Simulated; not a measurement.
## NaSnF3 (model cell, started as cubic perovskite with Sn in the octahedra), mode at q = (0, 0, -0.5) of 164.3i cm⁻¹, pattern of space group no. 63: energy from the parent against largest atomic shift, fitted and tested on a withheld row

System: NaSnF3 (model cell, started as cubic perovskite with Sn in the octahedra), mode at q = (0, 0, -0.5) of 164.3i cm⁻¹, pattern of space group no. 63, 2 Na, 2 Sn and 6 F in the cell. Cell as run: a = 4.550, b = 4.550, c = 9.100 Å, angles 90.0, 90.0, 90.0°, 10 atoms. From the study “NaSnF3 (model cell, started as cubic perovskite with Sn in the octahedra): a soft mode frozen in”.

Method: DFT LDA, scalar-relativistic, plane waves, PAW; PAW set soft_1. Settings shared by all rows: cutoff 420 eV. Each path keeps the symmetry of its pattern, so a lower phase may lie along a pattern not tried. Spin-orbit coupling is left out, which can matter for the heavy elements here. The starting cell was built on a prototype and not taken from a measurement, so the phase need not exist.

The table, with one value held back:

```csv
largest atomic shift (Å),energy from the parent (meV/atom)
0,0.00
0.04,-0.60
0.08,-2.33
0.14,-6.42
0.22,?
0.32,-13.37
0.45,16.02
```

Q: Choose a law, fit it, and give the withheld energy from the parent (largest atomic shift = 0.22 Å).

**Law.** Measured from the parent, where it is zero, the energy is expanded in even powers of the amplitude, as for a mode whose two signs are alike. In symbols, E = c2 u² + c4 u⁴ + c6 u⁶, with energy from the parent in meV/atom.

**Fit.** Least squares on 5 rows gives c2 = -377.805, c4 = 2576.2 and c6 = -1579.39.

```csv
largest atomic shift (Å),computed,fit,computed − fit
0.04,-0.60,-0.598,-0.002
0.08,-2.33,-2.313,-0.017
0.14,-6.42,-6.427,0.007
0.32,-13.37,-13.370,0.000
0.45,16.02,16.020,0.000
```

The quadratic term is negative, so the parent is unstable along this mode; the fit's minimum lies at u = 0.281 Å, 14.5 meV/atom down.

**Prediction.** At largest atomic shift = 0.22 Å the law predicts -12.430 meV/atom. The computed value is -12.30 meV/atom, 0.130 above the prediction (1.0 % of it). The row lies between fitted rows, so this is an interpolation. The miss is 16 times the rms residual of the fit, 0.008.

Wall times in the study that this comes from, which may hold more runs than are used here (LDA, NaSnF3, cutoff 420 eV):

| run | atoms | k-mesh | q-mesh | hardware | runs | wall time |
| --- | --- | --- | --- | --- | --- | --- |
| SCF | 5 | 4×4×4 to 12×12×12 | – | 8 threads of Arm Neoverse V2, shared host | 25 | 0.57 to 25 s each |
| cell relaxation | 5 | 6×6×4 to 12×12×12 | – | 8 threads of Arm Neoverse V2, shared host | 8 | 1.9 s to 5.7 min each |
| DFPT phonons | 5 | 6×6×4 to 12×12×12 | various | 8 threads of Arm Neoverse V2, shared host | 5 | 40 s to 3.6 min each |
| SCF | 5 | 12×12×12 | – | 8 threads of Arm Neoverse V2, overloaded host | 4 | 43 to 65 s each |
| cell relaxation | 5 | 6×6×6 to 12×12×12 | – | 8 threads of Arm Neoverse V2, overloaded host | 2 | 43 s to 18 min each |
| DFPT phonons | 5 | 6×6×6 | – | 8 threads of Arm Neoverse V2, overloaded host | 1 | 6.3 min |
| SCF | 10 | 8×8×4 | – | 8 threads of Arm Neoverse V2, overloaded host | 8 | 17 to 22 s each |

[Logs are printed without paths, hosts, clocks, repeated set-up lines and the standing remarks that a program may print on its own settings, such as how far it seeks lower states.]

[Hosts, paths, dates, database ids (printed as entryN), source tags and the programs' standing remarks are cut or masked in the printed files.]
